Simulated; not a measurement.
# SiC/Be2C/MgB2: a contact from a semiconductor to a metal, part 2 of 5

Wanted: barrier heights, local density of states and T(E) for SiC/Be2C/MgB2. The semiconductor is SiC zinc blende(111), undoped, with its far face capped by hydrogen, and the metal is MgB2 AlB2(0001), with Be2C fluorite(111) between them (whole trilayers). After relaxation the nearest pair at the metal is Mg–Be at 2.72 Å, at a slant. The common net has a side of 3.097 Å, which strains the semiconductor by +0.0 %, the layer between by +1.1 % and the metal by +0.9 %, against typed lattice constants near PBE's. The first steps treat the bulk crystals alone.

PBE DFT, plane waves, PAW files (the session's first sound run).

So far. Step 2 (The strained electrode, 6 atoms, electrode SiC zinc …): Little changed from the start: no atom moved by 0.005 Å and no cell edge by 0.1 %.

## 4. Relaxation

System of this step: SiC/Be2C/MgB2. The cell holds 23 atoms: 6 C, 3 Si, 6 Be, 3 Mg, 4 B and 1 H. Its edges and angles: a = 3.097 Å, b = 3.097 Å, c = 37.676 Å, α = 90.0°, β = 90.0°, γ = 120.0°. Vacuum lies along c.

The bonds at the contact set its dipole, and with it the barrier heights, so the interface is relaxed first in a short slab. The dipole correction removes the field between the unlike outer faces.

The input, input.yaml:

```yaml
crystal:
  lattice:
    - [3.097, 0.0, 0.0]
    - [-1.5485, 2.6820806755, 0.0]
    - [0.0, 0.0, 37.6756679868]
  atoms:
    - { symbol: C, position: [0.0, 0.0, 0.2123386373] }
    - { symbol: Si, position: [0.33333333, 0.66666667, 0.2291191438] }
    - { symbol: C, position: [0.33333333, 0.66666667, 0.2794606633] }
    - { symbol: Si, position: [0.66666667, 0.33333333, 0.2962411698] }
    - { symbol: C, position: [0.66666667, 0.33333333, 0.3465826893] }
    - { symbol: Si, position: [0.0, 0.0, 0.3633631958] }
    - { symbol: Be, position: [0.33333333, 0.66666667, 0.3935942413] }
    - { symbol: C, position: [0.66666667, 0.33333333, 0.4100491081] }
    - { symbol: Be, position: [0.0, 0.0, 0.4265039749] }
    - { symbol: Be, position: [0.66666667, 0.33333333, 0.4594137085] }
    - { symbol: C, position: [0.0, 0.0, 0.4758685753] }
    - { symbol: Be, position: [0.33333333, 0.66666667, 0.4923234421] }
    - { symbol: Be, position: [0.0, 0.0, 0.5252331757] }
    - { symbol: C, position: [0.33333333, 0.66666667, 0.5416880425] }
    - { symbol: Be, position: [0.66666667, 0.33333333, 0.5581429093] }
    - { symbol: Mg, position: [0.0, 0.0, 0.6014261469] }
    - { symbol: B, position: [0.33333333, 0.66666667, 0.6479849509] }
    - { symbol: B, position: [0.66666667, 0.33333333, 0.6479849509] }
    - { symbol: Mg, position: [0.0, 0.0, 0.6945437548] }
    - { symbol: B, position: [0.33333333, 0.66666667, 0.7411025588] }
    - { symbol: B, position: [0.66666667, 0.33333333, 0.7411025588] }
    - { symbol: Mg, position: [0.0, 0.0, 0.7876613627] }
    - { symbol: H, position: [0.0, 0.0, 0.1831420747] }
kpoints:
  mp_grid: { grid: [8, 8, 1] }
scf:
  occupations: { method: fermi_dirac, width: 0.1 }
  max_iter: 150
hamiltonian:
  xc: pbe
efield:
  axis: 3
  dipole_correction: true
relax:
  f_tol: 0.04
  max_steps: 60
output:
  forces: true
```

The run is started by

```bash
$ dft run input.yaml --threads 4 --pin off --max-ram 16384MiB --backend cpu --events-out ev --progress --plain --runs-dir out
```

Numbers of over 12 decimals in the logs are rounded to 6 here.

Output:

```text
[...]
Crystal: 23 atoms, lattice volume = 312.949 Å³
Basis set: ecut = 420 eV, 6077 PW (Γ), exchange–correlation on 48×48×512 points (8 copies of the dense FFT grid, shifted against one another)
Bands: 69, of which v1, the nominal top of the filled ones, is band 46 counted from 1 (45 counted from 0)
Symmetry: 6 space group operations
[...]
k-points: 10 of 64 (time reversal used)
[...]
SCF iter   1: F=—  HF=-10377.579390 eV  |F-HF|=—  |Δ(HF+E_count)|=         —  Δρ=7.92e-3  dr2=3.25e0  ethr=1.77e-3  p=-0.093 e·Å  D=-5.37e-2 V/Å  ΔV_dip=2.02 eV  dr2_dipole=1.66e0  V_vac-E_F(+/−)=4.01/1.96 eV  ⟨swp⟩=10.9  Hψ=4381  notcnv=0  defer=69
efield: sawtooth ramp at fractional position 0.9354 (placed from the atoms, in the widest stretch of the axis that holds none; the zero of the levels goes with the place), width 0.1000; the density the first Hamiltonian is built on has a dipole p = -0.093 e·Å; the dipole correction subtracts the counter field D = -5.37e-2 V/Å, which shifts the + side's vacuum level by +2.02 eV against the − side's; the planar-averaged density in the ramp window peaks in size at 2.3e-4 e/Å³
[...]
SCF iter   2: F=—  HF=-10377.598865 eV  |F-HF|=—  |Δ(HF+E_count)|=   1.95e-2  Δρ=8.92e-3  dr2=2.53e0  ethr=1.77e-3  p=0.061 e·Å  D=3.54e-2 V/Å  ΔV_dip=-1.33 eV  dr2_dipole=2.79e0  V_vac-E_F(+/−)=3.86/5.20 eV  ⟨swp⟩=3.0  Hψ=1080  notcnv=0  defer=111
[...]
SCF iter  11: F=-10377.391032 eV  HF=-10377.391036 eV  |F-HF|=4.78e-6  |Δ(HF+E_count)|=   3.22e-6  Δρ=3.91e-5  dr2=9.91e-6  ethr=4.40e-8  p=-0.038 e·Å  D=-2.23e-2 V/Å  ΔV_dip=0.84 eV  dr2_dipole=5.46e-8  V_vac-E_F(+/−)=4.14/3.30 eV  ⟨swp⟩=5.0  Hψ=2138  notcnv=0
WARN: efield: at this solve's end the planar-averaged density reaches 3.56e-5 e/Å³ inside the ramp window [0.9089, 0.0619] (bound 1e-5 e/Å³); the window's nearer edge stands 4.57 Å from this solve's nearest atom along the axis. Its work functions, free energy, forces, stress, dipole, levels and responses can be off, and this figure does not tell by how much. A short vacuum, a low `basis.ecutwfc` or `basis.ecutrho_ratio` and negative occupations (`scf.occupations.method`) can put density there. See the manual's quickstart, § The vacuum guard
SCF 1 converged in 11 iterations: F = -10377.391032 eV  dr2 = 9.91e-6
[...]
relax step   1: F+E_penalty+E_count = -10377.39103160 eV  Δ(F+E_penalty+E_count) = +0.000e0 eV  max|allowed force component| = 4.462e0 eV/Å  Δτ_max = 0.0000 Å  (11 SCF iters, dr2 threshold 4.00e-5 eV, accepted)
[...]
SCF iter   1: F=—  HF=-10379.777904 eV  |F-HF|=—  |Δ(HF+E_count)|=         —  Δρ=1.54e-2  dr2=2.47e0  ethr=2.70e-3  p=-0.038 e·Å  D=-2.23e-2 V/Å  ΔV_dip=0.84 eV  dr2_dipole=8.79e-1  V_vac-E_F(+/−)=4.19/3.35 eV  ⟨swp⟩=1.0  Hψ=3195  notcnv=0  defer=60
efield: sawtooth ramp at fractional position 0.9354 (handed on by an earlier solve), width 0.1000; the density the first Hamiltonian is built on has a dipole p = -0.038 e·Å; the dipole correction subtracts the counter field D = -2.23e-2 V/Å, which shifts the + side's vacuum level by +0.84 eV against the − side's; the planar-averaged density in the ramp window peaks in size at 3.2e-5 e/Å³
[...]
SCF iter   2: F=—  HF=-10379.560831 eV  |F-HF|=—  |Δ(HF+E_count)|=   2.17e-1  Δρ=7.12e-3  dr2=3.09e-1  ethr=2.70e-3  p=-0.036 e·Å  D=-2.07e-2 V/Å  ΔV_dip=0.78 eV  dr2_dipole=1.05e-2  V_vac-E_F(+/−)=4.14/3.36 eV  ⟨swp⟩=2.6  Hψ=1024  notcnv=0  defer=60
[...]
SCF iter   7: F=-10379.484337 eV  HF=-10379.484350 eV  |F-HF|=1.34e-5  |Δ(HF+E_count)|=   1.20e-5  Δρ=3.96e-5  dr2=1.74e-5  ethr=1.10e-7  p=-0.046 e·Å  D=-2.64e-2 V/Å  ΔV_dip=0.99 eV  dr2_dipole=1.79e-7  V_vac-E_F(+/−)=4.16/3.16 eV  ⟨swp⟩=3.3  Hψ=2320  notcnv=0
[...]
SCF 2 converged in 7 iterations: F = -10379.484337 eV  dr2 = 1.74e-5
relax step   2: F+E_penalty+E_count = -10379.48433687 eV  Δ(F+E_penalty+E_count) = -2.093e0 eV  max|allowed force component| = 3.526e0 eV/Å  Δτ_max = 0.1946 Å  (7 SCF iters, dr2 threshold 1.00e-4 eV, accepted)
[...]
SCF iter   7: F=-10380.620768 eV  HF=-10380.620801 eV  |F-HF|=3.36e-5  |Δ(HF+E_count)|=   1.69e-5  Δρ=4.39e-5  dr2=2.76e-5  ethr=1.10e-7  p=-0.044 e·Å  D=-2.54e-2 V/Å  ΔV_dip=0.96 eV  dr2_dipole=8.80e-6  V_vac-E_F(+/−)=4.15/3.19 eV  ⟨swp⟩=4.0  Hψ=2497  notcnv=0
[...]
SCF 3 converged in 7 iterations: F = -10380.620768 eV  dr2 = 2.76e-5
relax step   3: F+E_penalty+E_count = -10380.62076766 eV  Δ(F+E_penalty+E_count) = -1.136e0 eV  max|allowed force component| = 1.424e0 eV/Å  Δτ_max = 0.1945 Å  (7 SCF iters, dr2 threshold 1.00e-4 eV, accepted)
[...]
relax step   4: F+E_penalty+E_count = -10381.07056352 eV  Δ(F+E_penalty+E_count) = -4.498e-1 eV  max|allowed force component| = 5.993e-1 eV/Å  Δτ_max = 0.1949 Å  (7 SCF iters, dr2 threshold 1.00e-4 eV, accepted)
[...]
relax step   5: F+E_penalty+E_count = -10381.27039139 eV  Δ(F+E_penalty+E_count) = -1.998e-1 eV  max|allowed force component| = 2.898e-1 eV/Å  Δτ_max = 0.2000 Å  (7 SCF iters, dr2 threshold 5.86e-5 eV, accepted)
[...]
relax step   6: F+E_penalty+E_count = -10381.35886608 eV  Δ(F+E_penalty+E_count) = -8.847e-2 eV  max|allowed force component| = 1.100e-1 eV/Å  Δτ_max = 0.2000 Å  (8 SCF iters, dr2 threshold 1.49e-5 eV, accepted)
[...]
relax step   7: F+E_penalty+E_count = -10381.36517912 eV  Δ(F+E_penalty+E_count) = -6.313e-3 eV  max|allowed force component| = 1.662e-1 eV/Å  Δτ_max = 0.0692 Å  (8 SCF iters, dr2 threshold 1.74e-6 eV, accepted)
[...]
relax step   8: F+E_penalty+E_count = -10381.37026738 eV  Δ(F+E_penalty+E_count) = -5.088e-3 eV  max|allowed force component| = 5.676e-2 eV/Å  Δτ_max = 0.0457 Å  (7 SCF iters, dr2 threshold 3.98e-6 eV, accepted)
SCF iter   1: F=—  HF=-10381.371165 eV  |F-HF|=—  |Δ(HF+E_count)|=         —  Δρ=8.60e-4  dr2=3.08e-3  ethr=6.58e-5  p=-0.052 e·Å  D=-3.03e-2 V/Å  ΔV_dip=1.14 eV  dr2_dipole=7.98e-7  V_vac-E_F(+/−)=4.12/2.99 eV  ⟨swp⟩=2.1  Hψ=1308  notcnv=0  defer=146
[...]
SCF iter   8: F=-10381.370710 eV  HF=-10381.370710 eV  |F-HF|=3.48e-8  |Δ(HF+E_count)|=   1.23e-8  Δρ=1.42e-6  dr2=2.90e-8  ethr=1.10e-10  p=-0.052 e·Å  D=-2.99e-2 V/Å  ΔV_dip=1.13 eV  dr2_dipole=1.17e-8  V_vac-E_F(+/−)=4.12/3.00 eV  ⟨swp⟩=5.0  Hψ=2155  notcnv=0
[...]
SCF 9 converged in 8 iterations: F = -10381.370710 eV  dr2 = 2.90e-8
relax step   9: F+E_penalty+E_count = -10381.37071019 eV  Δ(F+E_penalty+E_count) = -4.428e-4 eV  max|allowed force component| = 2.930e-2 eV/Å  Δτ_max = 0.0094 Å  (8 SCF iters, accepted)
SCF converged after 8 iterations
Free energy (F): -10381.370710 eV
[...]
Internal energy: -10381.243777 eV  (E = F + TS)
E sigma→0 (E₀):  -10381.307244 eV
Entropy (-TS):   -0.126933 eV (-5.519 meV/atom)
Fermi energy:    5.046474 eV
Dipole field:    D = -0.029989 V/Å  (p = -0.051865 e·Å, saw-weighted, corrected)
Work function:   Φ+ = 4.1255 eV (in doubt: plateau slope 1.0e-2 eV/Å)   Φ− = 2.9971 eV
Levels:          The Fermi level and band energies are counted from a zero that moves with the ramp; work functions are not
Vacuum region:   at the solve's end the planar-averaged density reaches 9.36e-5 e/Å³ inside the ramp window [0.9089, 0.0619] (bound 1e-5 e/Å³)
[...]
--- Forces (eV/Å), atoms counted from 1 ---
  atom   1  C     -0.00000000     0.00000000     0.00447737
  atom   2  Si     0.00000000    -0.00000000    -0.00566603
  atom   3  C     -0.00000000     0.00000000     0.01219206
  atom   4  Si     0.00000000    -0.00000000    -0.01676144
  atom   5  C     -0.00000000     0.00000000     0.00851813
  atom   6  Si     0.00000000    -0.00000000    -0.00028604
  atom   7  Be    -0.00000000     0.00000000     0.00240432
  atom   8  C      0.00000000    -0.00000000    -0.00906909
  atom   9  Be     0.00000000    -0.00000000    -0.00423829
  atom  10  Be    -0.00000000     0.00000000     0.02045246
  atom  11  C      0.00000000    -0.00000000     0.00868675
  atom  12  Be     0.00000000    -0.00000000    -0.02031795
  atom  13  Be    -0.00000000     0.00000000     0.00143177
  atom  14  C      0.00000000    -0.00000000     0.00930885
  atom  15  Be     0.00000000    -0.00000000    -0.01235030
  atom  16  Mg    -0.00000000     0.00000000    -0.00278534
  atom  17  B     -0.00000000     0.00000000    -0.01164569
  atom  18  B      0.00000000    -0.00000000     0.01929943
  atom  19  Mg     0.00000000    -0.00000000     0.00065111
  atom  20  B     -0.00000000     0.00000000     0.02929838
  atom  21  B      0.00000000    -0.00000000    -0.02705984
  atom  22  Mg    -0.00000000     0.00000000    -0.00247717
  atom  23  H      0.00000000    -0.00000000    -0.00402830
  max |Σ_I F_I| component: 3.52e-5 eV/Å
--- Relaxed structure (9 steps of the walk, 9 accepted, 0 SCFs on fresh bases) ---
  F+E_penalty+E_count = -10381.37071019 eV   max|allowed force component| = 2.930e-2 eV/Å
  atoms:
    - { symbol: C, position: [-9.830793798845215e-18, 0, 0.190502] }
    - { symbol: Si, position: [0.333333, 0.666667, 0.206331] }
    - { symbol: C, position: [0.333333, 0.666667, 0.256676] }
    - { symbol: Si, position: [0.666667, 0.333333, 0.273421] }
    - { symbol: C, position: [0.666667, 0.333333, 0.323904] }
    - { symbol: Si, position: [-1.0401509733251817e-17, 0, 0.340259] }
    - { symbol: Be, position: [0.333333, 0.666667, 0.401505] }
    - { symbol: C, position: [0.666667, 0.333333, 0.418415] }
    - { symbol: Be, position: [2.366224399964088e-18, 0, 0.431760] }
    - { symbol: Be, position: [0.666667, 0.333333, 0.467059] }
    - { symbol: C, position: [4.2893616619409435e-18, 0, 0.485396] }
    - { symbol: Be, position: [0.333333, 0.666667, 0.499299] }
    - { symbol: Be, position: [4.055353724580512e-18, 0, 0.534241] }
    - { symbol: C, position: [0.333333, 0.666667, 0.552978] }
    - { symbol: Be, position: [0.666667, 0.333333, 0.563954] }
    - { symbol: Mg, position: [7.564351348718045e-18, 0, 0.618228] }
    - { symbol: B, position: [0.333333, 0.666667, 0.660885] }
    - { symbol: B, position: [0.666667, 0.333333, 0.659609] }
    - { symbol: Mg, position: [5.434484605544188e-18, 0, 0.706615] }
    - { symbol: B, position: [0.333333, 0.666667, 0.752311] }
    - { symbol: B, position: [0.666667, 0.333333, 0.752937] }
    - { symbol: Mg, position: [4.398401431105085e-18, 0, 0.797431] }
    - { symbol: H, position: [-9.898726517223833e-18, 0, 0.161155] }
```

Elapsed: 39 s, on 4 threads of Arm Neoverse V2, shared host; peak memory 0.84 GiB; 2.5 min of CPU time.

Step by step:

| step | energy less that of the first step (eV) | largest force component (eV/Å) |
| --- | --- | --- |
| 1 | 0.0000 | 4.4621 |
| 2 | -2.0933 | 3.5256 |
| 3 | -3.2297 | 1.4239 |
| 4 | -3.6795 | 0.5993 |
| 5 | -3.8794 | 0.2898 |
| 6 | -3.9678 | 0.1100 |
| 7 | -3.9741 | 0.1662 |
| 8 | -3.9792 | 0.0568 |
| 9 | -3.9797 | 0.0293 |

The run keeps the 6 symmetry operations that it works with, so distortions that break them were not tested.

The atoms that moved most (Å):

| atom | dx | dy | dz | length |
| --- | --- | --- | --- | --- |
| Si6 | 0.000 | 0.000 | -0.870 | 0.870 |
| Si4 | 0.000 | 0.000 | -0.860 | 0.860 |
| Si2 | 0.000 | 0.000 | -0.859 | 0.859 |
| C3 | 0.000 | 0.000 | -0.858 | 0.858 |
| C5 | 0.000 | 0.000 | -0.854 | 0.854 |
| H23 | 0.000 | 0.000 | -0.828 | 0.828 |
| C1 | 0.000 | 0.000 | -0.823 | 0.823 |
| Mg16 | 0.000 | 0.000 | 0.633 | 0.633 |

This step gave:

```
free energy  : -10381.3707 eV
Fermi energy : 5.046 eV
```

The largest force component on a free atom ends at 0.029 eV/Å. At one or more of this run's solves the program warned of density in the dipole ramp over its bound, where dipole, forces and levels can be off.

(Continued in part 3 of 5.)

[Logs are printed without paths, hosts, clocks, repeated set-up lines and the standing remarks that a program may print on its own settings, such as how far it seeks lower states.]

[Hosts, paths, dates, database ids (printed as entryN), source tags and the programs' standing remarks are cut or masked in the printed files.]
